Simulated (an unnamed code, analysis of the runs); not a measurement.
# From contact to tunnelling in a linear Ir chain, part 2 of 2

How fast does the current decay across a gap in a linear Ir chain?

unnamed code; DFT LDA, plane waves, PAW; relaxation of a chain's period (the session's first sound run).

So far, conductance of the junction (G₀): step 4 (the open system, stretch of the bond -0.2 Å, k-mesh 1×1×5) 4.80; step 5 (stretch of the bond 0.3 Å) 4.51; step 7 (stretch of the bond 0.7 Å) 2.84.

**8. The open system, stretch of the bond 1.2 Å, k-mesh 1×1×5**

The bond is now opened by 1.2 Å, the other bonds kept.

The cell differs from the one that the last finished run ended in (c 27.622 → 28.122 Å).

input.yaml

```yaml
crystal:
  lattice:
    - [7.5, 0.0, 0.0]
    - [0.0, 7.5, 0.0]
    - [0.0, 0.0, 28.1220099782]
  atoms:
    - { symbol: Ir, position: [0.5, 0.5, 0.0], spin: 0.4 }
    - { symbol: Ir, position: [0.5, 0.5, 0.0797774], spin: 0.4 }
    - { symbol: Ir, position: [0.5, 0.5, 0.159554799], spin: 0.4 }
    - { symbol: Ir, position: [0.5, 0.5, 0.239332199], spin: 0.4 }
    - { symbol: Ir, position: [0.5, 0.5, 0.319109599], spin: 0.4 }
    - { symbol: Ir, position: [0.5, 0.5, 0.398886999], spin: 0.4 }
    - { symbol: Ir, position: [0.5, 0.5, 0.521335602], spin: 0.4 }
    - { symbol: Ir, position: [0.5, 0.5, 0.601113001], spin: 0.4 }
    - { symbol: Ir, position: [0.5, 0.5, 0.680890401], spin: 0.4 }
    - { symbol: Ir, position: [0.5, 0.5, 0.760667801], spin: 0.4 }
    - { symbol: Ir, position: [0.5, 0.5, 0.840445201], spin: 0.4 }
    - { symbol: Ir, position: [0.5, 0.5, 0.9202226], spin: 0.4 }
magnetization:
  spin_polarized: true
kpoints:
  mp_grid: { grid: [1, 1, 5] }
scf:
  occupations: { method: fermi_dirac, width: 0.05 }
hamiltonian:
  xc: lda
output:
  transmission:
    e_range: [-2, 2]
    de: 0.035
    kmesh: [1, 1]
    reduced_basis: true
    leads: [[11, 0]]
  dos: { projected: true, e_range: [-4, 3] }
  write_potential: true
  write_density: true
  volumetric_format: npy
```

Command:

```
$ dft run input.yaml --threads 4 --pin off --max-ram 8192MiB --backend cpu --events-out ev --progress --plain --runs-dir out
```

The job ended after 84 s (4 threads of Arm Neoverse V2, shared host; peak memory 3.6 GiB).

Table of transmission by energy, zero at the Fermi level:

```csv
energy (eV),spin up,spin down
-2.000,0.677,0.422
-1.895,0.613,0.431
-1.790,0.583,0.443
-1.685,0.654,0.469
-1.615,0.633,0.494
-1.510,0.678,0.540
-1.405,0.748,0.594
-1.300,0.823,0.639
-1.195,0.895,0.674
-1.090,0.947,0.701
-0.985,0.986,0.725
-0.915,1.03,0.742
-0.810,1.19,0.770
-0.740,1.32,0.793
-0.705,1.27,0.806
-0.600,1.09,0.850
-0.495,1.09,0.900
-0.390,1.11,0.953
-0.285,1.12,1.01
-0.215,1.09,1.05
-0.110,1.08,1.17
-0.005,1.07,1.56
0.030,1.06,1.64
0.100,1.06,1.38
0.205,1.05,1.23
0.310,1.05,1.21
0.415,1.06,1.25
0.485,1.06,1.26
0.590,1.06,1.25
0.695,1.06,1.23
0.800,1.06,1.20
0.905,1.07,1.18
1.010,1.08,1.16
1.115,1.09,1.15
1.185,1.10,1.11
1.290,1.10,1.12
1.395,1.10,1.13
1.500,1.10,1.14
1.605,1.09,1.15
1.710,1.08,1.17
1.815,1.06,1.18
1.885,1.05,1.20
```

The conductance is 1.29 G₀, with 4 spin-up and 6 spin-down channels open in the lead. The conductance is 0.45 times that of the last run that gave one. The lead's Hamiltonian steps by 91.7 meV, which the program calls too much for a lead. The largest term of the program's error estimate is 10 %.

**9. Transmission, stretch of the bond 1.8 Å, k-mesh 1×1×5**

The bond is now opened by 1.8 Å, the other bonds kept.

The cell differs from the one that the last finished run ended in (c 28.122 → 28.722 Å).

input.yaml

```yaml
crystal:
  lattice:
    - [7.5, 0.0, 0.0]
    - [0.0, 7.5, 0.0]
    - [0.0, 0.0, 28.7220099782]
  atoms:
    - { symbol: Ir, position: [0.5, 0.5, 0.0], spin: 0.4 }
    - { symbol: Ir, position: [0.5, 0.5, 0.078110858], spin: 0.4 }
    - { symbol: Ir, position: [0.5, 0.5, 0.156221715], spin: 0.4 }
    - { symbol: Ir, position: [0.5, 0.5, 0.234332573], spin: 0.4 }
    - { symbol: Ir, position: [0.5, 0.5, 0.31244343], spin: 0.4 }
    - { symbol: Ir, position: [0.5, 0.5, 0.390554288], spin: 0.4 }
    - { symbol: Ir, position: [0.5, 0.5, 0.531334854], spin: 0.4 }
    - { symbol: Ir, position: [0.5, 0.5, 0.609445712], spin: 0.4 }
    - { symbol: Ir, position: [0.5, 0.5, 0.68755657], spin: 0.4 }
    - { symbol: Ir, position: [0.5, 0.5, 0.765667427], spin: 0.4 }
    - { symbol: Ir, position: [0.5, 0.5, 0.843778285], spin: 0.4 }
    - { symbol: Ir, position: [0.5, 0.5, 0.921889142], spin: 0.4 }
magnetization:
  spin_polarized: true
kpoints:
  mp_grid: { grid: [1, 1, 5] }
scf:
  occupations: { method: fermi_dirac, width: 0.05 }
hamiltonian:
  xc: lda
output:
  transmission:
    e_range: [-2, 2]
    de: 0.035
    kmesh: [1, 1]
    reduced_basis: true
    leads: [[11, 0]]
  dos: { projected: true, e_range: [-4, 3] }
  write_potential: true
  write_density: true
  volumetric_format: npy
  elf: true
```

Elapsed: 92 s, on 4 threads; peak memory 3.6 GiB.

The conductance is 0.521 G₀, with 4 spin-up and 6 spin-down channels open in the lead. The conductance is 0.40 times that of the last run that gave one. The lead's Hamiltonian steps by 92.8 meV, which the program calls too much for a lead.

**10. Conductance and thermopower from T(E)**

This step: Landauer integrals over the computed T(E), interpolated linearly between its energies (analysis of the runs above).

This step gave:

```yaml
conductance_at_300_k_interpolated_from_t_e: 0.5203 G₀
thermopower_at_300_k: -2.539 μV/K
lorenz_number_over_l0: 0.9782
spin_polarisation_of_the_transmission: -5.296 %
```

T(E) held rigid; rough near sharp steps of T(E). Table of conductance at 300 K by shift of the leads' level:

```csv
shift of the leads' level (eV),conductance at 300 K (G₀)
-1.6,0.164
-1.4,0.214
-1.2,0.267
-1.0,0.299
-0.8,0.338
-0.6,0.376
-0.4,0.429
-0.2,0.471
0.0,0.520
0.2,0.520
0.4,0.539
0.6,0.550
0.8,0.554
1.0,0.571
1.2,0.584
1.4,0.620
1.6,0.660
```

T(E) held rigid; rough near sharp steps of T(E). Thermopower at 300 K against shift of the leads' level:

```csv
shift of the leads' level (eV),thermopower at 300 K (μV/K)
-1.65,-6.53
-1.55,-9.35
-1.40,-9.91
-1.30,-8.11
-1.20,-5.83
-1.10,-3.99
-0.95,-3.64
-0.85,-5.21
-0.75,-4.58
-0.65,-3.17
-0.50,-5.05
-0.40,-4.47
-0.30,-3.31
-0.15,-3.19
-0.05,-4.19
0.05,0.180
0.15,-0.00942
0.30,-1.40
0.40,-1.28
0.50,-0.694
0.65,-0.195
0.75,-0.446
0.85,-0.857
0.95,-1.26
1.10,-0.737
1.20,-1.38
1.30,-2.28
1.40,-2.27
1.55,-2.26
1.65,-2.25
```

The two levels move by half the bias each and T(E) is held rigid. The current from the zero-bias T(E) by bias:

```csv
bias (V),current from the zero-bias T(E) (μA)
0.000,0
0.100,4.02
0.200,7.97
0.300,11.9
0.400,15.7
0.500,19.5
0.600,23.3
0.700,27.1
0.800,30.9
0.900,34.6
1.000,38.3
1.100,42.0
1.200,45.6
1.300,49.1
1.400,52.7
1.500,56.2
1.600,59.7
1.700,63.1
1.800,66.5
1.900,69.9
2.000,73.3
```

The thermopower is -2.54 μV/K. The Lorenz ratio is 0.98, where the Wiedemann-Franz law gives 1. Moving the level by up to 0.1 eV either way gives -4.2 to 0.98 μV/K.

**11. Transmission, stretch of the bond 2.5 Å, k-mesh 1×1×5**

This step: DFT LDA, plane waves, PAW; transmission of a junction in a chain (unnamed code).

The bond is now opened by 2.5 Å, the other bonds kept.

The cell differs from the one that the last finished run ended in (c 28.722 → 29.422 Å).

input.yaml

```yaml
crystal:
  lattice:
    - [7.5, 0.0, 0.0]
    - [0.0, 7.5, 0.0]
    - [0.0, 0.0, 29.4220099782]
  atoms:
    - { symbol: Ir, position: [0.5, 0.5, 0.0], spin: 0.4 }
    - { symbol: Ir, position: [0.5, 0.5, 0.076252467], spin: 0.4 }
    - { symbol: Ir, position: [0.5, 0.5, 0.152504933], spin: 0.4 }
    - { symbol: Ir, position: [0.5, 0.5, 0.2287574], spin: 0.4 }
    - { symbol: Ir, position: [0.5, 0.5, 0.305009866], spin: 0.4 }
    - { symbol: Ir, position: [0.5, 0.5, 0.381262333], spin: 0.4 }
    - { symbol: Ir, position: [0.5, 0.5, 0.542485201], spin: 0.4 }
    - { symbol: Ir, position: [0.5, 0.5, 0.618737667], spin: 0.4 }
    - { symbol: Ir, position: [0.5, 0.5, 0.694990134], spin: 0.4 }
    - { symbol: Ir, position: [0.5, 0.5, 0.7712426], spin: 0.4 }
    - { symbol: Ir, position: [0.5, 0.5, 0.847495067], spin: 0.4 }
    - { symbol: Ir, position: [0.5, 0.5, 0.923747533], spin: 0.4 }
magnetization:
  spin_polarized: true
kpoints:
  mp_grid: { grid: [1, 1, 5] }
scf:
  occupations: { method: fermi_dirac, width: 0.05 }
hamiltonian:
  xc: lda
output:
  transmission:
    e_range: [-2, 2]
    de: 0.035
    kmesh: [1, 1]
    reduced_basis: true
    leads: [[11, 0]]
  dos: { projected: true, e_range: [-4, 3] }
  write_potential: true
  write_density: true
  volumetric_format: npy
```

Run time: 1.7 min. Hardware: 4 threads; peak memory 3.7 GiB; 6.2 min of CPU time.

Table of transmission by energy, zero at the Fermi level:

```csv
energy (eV),spin up,spin down
-2.000,0.0370,0.0176
-1.895,0.0313,0.0193
-1.790,0.0293,0.0206
-1.685,0.0312,0.0228
-1.615,0.0336,0.0251
-1.510,0.0398,0.0299
-1.405,0.0485,0.0361
-1.300,0.0580,0.0427
-1.195,0.0661,0.0485
-1.090,0.0721,0.0529
-0.985,0.0769,0.0565
-0.915,0.0801,0.0591
-0.810,0.0867,0.0640
-0.705,0.0960,0.0708
-0.600,0.104,0.0800
-0.495,0.115,0.0912
-0.390,0.127,0.104
-0.285,0.135,0.116
-0.215,0.138,0.124
-0.110,0.141,0.136
-0.005,0.143,0.151
0.100,0.146,0.157
0.205,0.149,0.165
0.310,0.154,0.173
0.415,0.159,0.180
0.485,0.163,0.182
0.590,0.168,0.183
0.695,0.171,0.184
0.800,0.177,0.186
0.905,0.184,0.191
1.010,0.195,0.197
1.115,0.207,0.201
1.185,0.215,0.193
1.290,0.228,0.212
1.395,0.243,0.230
1.500,0.258,0.249
1.605,0.275,0.270
1.710,0.293,0.294
1.815,0.313,0.320
1.885,0.328,0.339
```

The conductance is 0.147 G₀, with 4 spin-up and 6 spin-down channels open in the lead. The conductance is 0.28 times that of the last run that gave one. The lead's Hamiltonian steps by 91.4 meV, which the program calls too much for a lead.

**12. Transmission, stretch of the bond 3.3 Å, k-mesh 1×1×4**

The bond is now opened by 3.3 Å, the other bonds kept.

The cell differs from the one that the last finished run ended in (c 29.422 → 30.222 Å).

input.yaml, the sections that differ from step 11:

```yaml
crystal:
  lattice:
    - [7.5, 0.0, 0.0]
    - [0.0, 7.5, 0.0]
    - [0.0, 0.0, 30.2220099782]
  atoms:
    - { symbol: Ir, position: [0.5, 0.5, 0.0], spin: 0.4 }
    - { symbol: Ir, position: [0.5, 0.5, 0.074234005], spin: 0.4 }
    - { symbol: Ir, position: [0.5, 0.5, 0.148468009], spin: 0.4 }
    - { symbol: Ir, position: [0.5, 0.5, 0.222702014], spin: 0.4 }
    - { symbol: Ir, position: [0.5, 0.5, 0.296936019], spin: 0.4 }
    - { symbol: Ir, position: [0.5, 0.5, 0.371170024], spin: 0.4 }
    - { symbol: Ir, position: [0.5, 0.5, 0.554595972], spin: 0.4 }
    - { symbol: Ir, position: [0.5, 0.5, 0.628829976], spin: 0.4 }
    - { symbol: Ir, position: [0.5, 0.5, 0.703063981], spin: 0.4 }
    - { symbol: Ir, position: [0.5, 0.5, 0.777297986], spin: 0.4 }
    - { symbol: Ir, position: [0.5, 0.5, 0.851531991], spin: 0.4 }
    - { symbol: Ir, position: [0.5, 0.5, 0.925765995], spin: 0.4 }
kpoints:
  mp_grid: { grid: [1, 1, 4] }
# magnetization, scf, hamiltonian, output: as in step 11
```

Run time: 1.7 min. Hardware: 4 threads; peak memory 3.8 GiB.

The transmission by energy, zero at the Fermi level:

```csv
energy (eV),spin up,spin down
-2.000,0.00428,0.00195
-1.895,0.00362,0.00220
-1.790,0.00341,0.00238
-1.685,0.00367,0.00268
-1.615,0.00404,0.00299
-1.510,0.00495,0.00365
-1.405,0.00621,0.00455
-1.300,0.00762,0.00556
-1.195,0.00889,0.00649
-1.090,0.00989,0.00724
-0.985,0.0107,0.00788
-0.915,0.0113,0.00835
-0.810,0.0124,0.00923
-0.705,0.0140,0.0105
-0.600,0.0159,0.0121
-0.495,0.0182,0.0142
-0.390,0.0206,0.0166
-0.285,0.0224,0.0192
-0.215,0.0232,0.0208
-0.110,0.0240,0.0233
-0.005,0.0247,0.0261
0.100,0.0256,0.0282
0.205,0.0266,0.0306
0.310,0.0280,0.0330
0.415,0.0296,0.0349
0.485,0.0307,0.0357
0.590,0.0322,0.0363
0.695,0.0335,0.0369
0.800,0.0351,0.0380
0.905,0.0374,0.0397
1.010,0.0407,0.0419
1.115,0.0445,0.0435
1.185,0.0473,0.0411
1.290,0.0518,0.0470
1.395,0.0570,0.0528
1.500,0.0628,0.0594
1.605,0.0695,0.0670
1.710,0.0771,0.0758
1.815,0.0858,0.0860
1.885,0.0924,0.0937
```

The conductance is 0.0254 G₀, with 4 spin-up and 6 spin-down channels open in the lead. The conductance is 0.17 times that of the last run that gave one. The lead's Hamiltonian steps by 91.3 meV, which the program calls too much for a lead. The largest term of the program's error estimate is 6 %.

**13. Transmission between the leads, stretch of the bond 4.2 Å, k-mesh 1×1×4**

The bond is now opened by 4.2 Å, the other bonds kept.

The cell differs from the one that the last finished run ended in (c 30.222 → 31.122 Å).

input.yaml, the sections that differ from step 12:

```yaml
crystal:
  lattice:
    - [7.5, 0.0, 0.0]
    - [0.0, 7.5, 0.0]
    - [0.0, 0.0, 31.1220099782]
  atoms:
    - { symbol: Ir, position: [0.5, 0.5, 0.0], spin: 0.4 }
    - { symbol: Ir, position: [0.5, 0.5, 0.072087273], spin: 0.4 }
    - { symbol: Ir, position: [0.5, 0.5, 0.144174546], spin: 0.4 }
    - { symbol: Ir, position: [0.5, 0.5, 0.216261819], spin: 0.4 }
    - { symbol: Ir, position: [0.5, 0.5, 0.288349092], spin: 0.4 }
    - { symbol: Ir, position: [0.5, 0.5, 0.360436365], spin: 0.4 }
    - { symbol: Ir, position: [0.5, 0.5, 0.567476362], spin: 0.4 }
    - { symbol: Ir, position: [0.5, 0.5, 0.639563635], spin: 0.4 }
    - { symbol: Ir, position: [0.5, 0.5, 0.711650908], spin: 0.4 }
    - { symbol: Ir, position: [0.5, 0.5, 0.783738181], spin: 0.4 }
    - { symbol: Ir, position: [0.5, 0.5, 0.855825454], spin: 0.4 }
    - { symbol: Ir, position: [0.5, 0.5, 0.927912727], spin: 0.4 }
# magnetization, kpoints, scf, hamiltonian, output: as in step 12
```

Run time: 1.7 min. Hardware: 4 threads; peak memory 3.9 GiB.

The conductance is 0.00306 G₀, with 4 spin-up and 6 spin-down channels open in the lead. The conductance is 0.12 times that of the last run that gave one. The lead's Hamiltonian steps by 91.4 meV, which the program calls too much for a lead. The largest term of the program's error estimate is 8 %.

**14. The series together**

Times are for 4 threads of Arm Neoverse V2, shared host. The runs compared:

```csv
no.,stretch of the bond (Å),conductance at 300 K (G₀),time,memory (GiB)
1,-0.2,4.801,80 s,3.4
2,0.3,4.508,86 s,3.5
3,0.7,2.844,91 s,3.5
4,1.2,1.289,84 s,3.6
5,1.8,0.5208,92 s,3.6
6,2.5,0.1469,1.7 min,3.7
7,3.3,0.02544,1.7 min,3.8
8,4.2,0.003064,1.7 min,3.9
```

The runs together, line spin up. The transmission, spin up by energy, zero at the Fermi level:

```csv
energy (eV),-0.2,0.3,1.2,1.8,3.3,4.2
-2.000,3.45,2.81,0.677,0.208,0.00428,3.5e-4
-1.790,3.75,3.00,0.583,0.167,0.00341,2.8e-4
-1.615,4.65,3.84,0.633,0.184,0.00404,3.4e-4
-1.405,4.85,3.61,0.748,0.244,0.00621,5.6e-4
-1.195,5.43,4.22,0.895,0.312,0.00889,8.4e-4
-0.985,5.55,4.55,0.986,0.349,0.0107,0.00105
-0.810,5.73,5.06,1.19,0.391,0.0124,0.00126
-0.740,5.77,5.30,1.32,0.422,0.0135,0.00138
-0.635,5.79,5.40,1.12,0.418,0.0152,0.00161
-0.600,5.78,5.36,1.09,0.423,0.0159,0.00170
-0.390,5.50,4.66,1.11,0.474,0.0206,0.00231
-0.215,5.81,4.10,1.09,0.495,0.0232,0.00269
-0.005,3.77,3.45,1.07,0.498,0.0247,0.00296
0.205,3.72,3.35,1.05,0.504,0.0266,0.00330
0.415,3.68,3.31,1.06,0.518,0.0296,0.00383
0.590,3.66,3.28,1.06,0.530,0.0322,0.00432
0.800,3.43,2.85,1.06,0.543,0.0351,0.00486
1.010,2.84,2.66,1.08,0.570,0.0407,0.00590
1.185,2.84,2.65,1.10,0.597,0.0473,0.00718
1.395,2.82,2.63,1.10,0.629,0.0570,0.00919
1.605,2.79,2.58,1.09,0.659,0.0695,0.0119
1.815,2.72,2.48,1.06,0.689,0.0858,0.0158
```

**15. Fit**

This step: exponential fit of the tunnelling conductance (analysis of the runs above).

A straight line through the logarithm tests for exponential decay.

The conductance of the junction by stretch of one bond:

```csv
stretch of one bond (Å),conductance of the junction (G₀)
1.800,0.521
2.500,0.147
3.300,0.0254
4.200,0.00306
```

Least-squares line through the logarithm of the conductance of the junction (ln values against stretch of one bond). The fit:

```csv
slope,intercept,r.m.s. residual,points
-2.152,3.34,0.1063,4
```

By hand, from the two widest gaps: β = ln(0.0254 / 0.00306) / 0.9 Å = 2.35 per Å. With G ∝ exp(−2κd), κ = 1.176 Å⁻¹, and a flat barrier of ħ²κ²/2m = 3.81 eV·Å² × κ² = 5.27 eV would give it.

**16. A repeat with changed settings**

This step: DFT LDA, plane waves, PAW; transmission of a junction in a chain; changed: output.transmission.e_range = [-80, 80], output.transmission.de = 5, scf.max_iter = 75 (unnamed code).

The input of the transmission run (1.2 Å) is made doubtful on purpose.

input.yaml

```yaml
crystal:
  lattice:
    - [7.5, 0.0, 0.0]
    - [0.0, 7.5, 0.0]
    - [0.0, 0.0, 28.1220099782]
  atoms:
    - { symbol: Ir, position: [0.5, 0.5, 0.0], spin: 0.4 }
    - { symbol: Ir, position: [0.5, 0.5, 0.0797774], spin: 0.4 }
    - { symbol: Ir, position: [0.5, 0.5, 0.159554799], spin: 0.4 }
    - { symbol: Ir, position: [0.5, 0.5, 0.239332199], spin: 0.4 }
    - { symbol: Ir, position: [0.5, 0.5, 0.319109599], spin: 0.4 }
    - { symbol: Ir, position: [0.5, 0.5, 0.398886999], spin: 0.4 }
    - { symbol: Ir, position: [0.5, 0.5, 0.521335602], spin: 0.4 }
    - { symbol: Ir, position: [0.5, 0.5, 0.601113001], spin: 0.4 }
    - { symbol: Ir, position: [0.5, 0.5, 0.680890401], spin: 0.4 }
    - { symbol: Ir, position: [0.5, 0.5, 0.760667801], spin: 0.4 }
    - { symbol: Ir, position: [0.5, 0.5, 0.840445201], spin: 0.4 }
    - { symbol: Ir, position: [0.5, 0.5, 0.9202226], spin: 0.4 }
magnetization:
  spin_polarized: true
kpoints:
  mp_grid: { grid: [1, 1, 5] }
scf:
  occupations: { method: fermi_dirac, width: 0.05 }
  max_iter: 75
hamiltonian:
  xc: lda
output:
  transmission:
    e_range: [-80, 80]
    de: 5
    kmesh: [1, 1]
    reduced_basis: true
    leads: [[11, 0]]
  dos: { projected: true, e_range: [-4, 3] }
  write_potential: true
  write_density: true
  volumetric_format: npy
```

The job ended after 0.12 s (4 threads; peak memory 0.077 GiB).

The program refused the input before any cycle.

The program's message: “Error: inconsistent input (output.transmission.e_range, basis.ecutwfc): energies over 52 eV from the Fermi level are not served at this cutoff: ask for nearer ones, or raise it”

The change that led to it: output.transmission.e_range = [-80, 80] and output.transmission.de = 5.

**17. Outcome**

```json
{"conductance, bond stretched by -0.2 Å": "4.80 G₀", "conductance, bond stretched by 0.3 Å": "4.51 G₀", "conductance, bond stretched by 0.7 Å": "2.84 G₀", "conductance, bond stretched by 1.2 Å": "1.29 G₀", "conductance, bond stretched by 1.8 Å": "0.521 G₀", "conductance, bond stretched by 2.5 Å": "0.147 G₀", "conductance, bond stretched by 3.3 Å": "0.0254 G₀", "conductance, bond stretched by 4.2 Å": "0.00306 G₀", "mean slope of −ln G over the 4 widest gaps": "2.15 per Å, one decade in 1.07 Å"}
```

The conductance falls from 4.80 G₀ to 0.00306 G₀ as the bond goes from -0.2 to 4.2 Å of stretch. The fit over the 4 widest gaps begins near contact or bends, so its slope of 2.15 per Å is a mean and no vacuum decay constant. The other bonds were kept at the relaxed length, so the jump to contact of a real chain is absent. Transport is coherent and elastic here: the atoms are frozen, so scattering by vibrations plays no part. Spin-orbit coupling is left out, which matters for the bands of heavy atoms. No search over magnetic orders was made; another may lie lower. In 8 runs the program finds the step of the lead's Hamiltonian too large, so longer leads may change the transmission. One term of the program's error estimate for a conductance, of a junction or of the perfect wire, reaches 10 % in this session. For the perfect chain only parallel moments were started; its antiparallel and spiral orders were not tested. The lead's cell of one atom keeps the chain straight and evenly spaced; a zigzag or dimerised form may lie lower.

[Logs are printed without paths, hosts, clocks, repeated set-up lines and the standing remarks that a program may print on its own settings, such as how far it seeks lower states.]

[Hosts, paths, dates, database ids (printed as entryN), source tags and the programs' standing remarks are cut or masked in the printed files.]
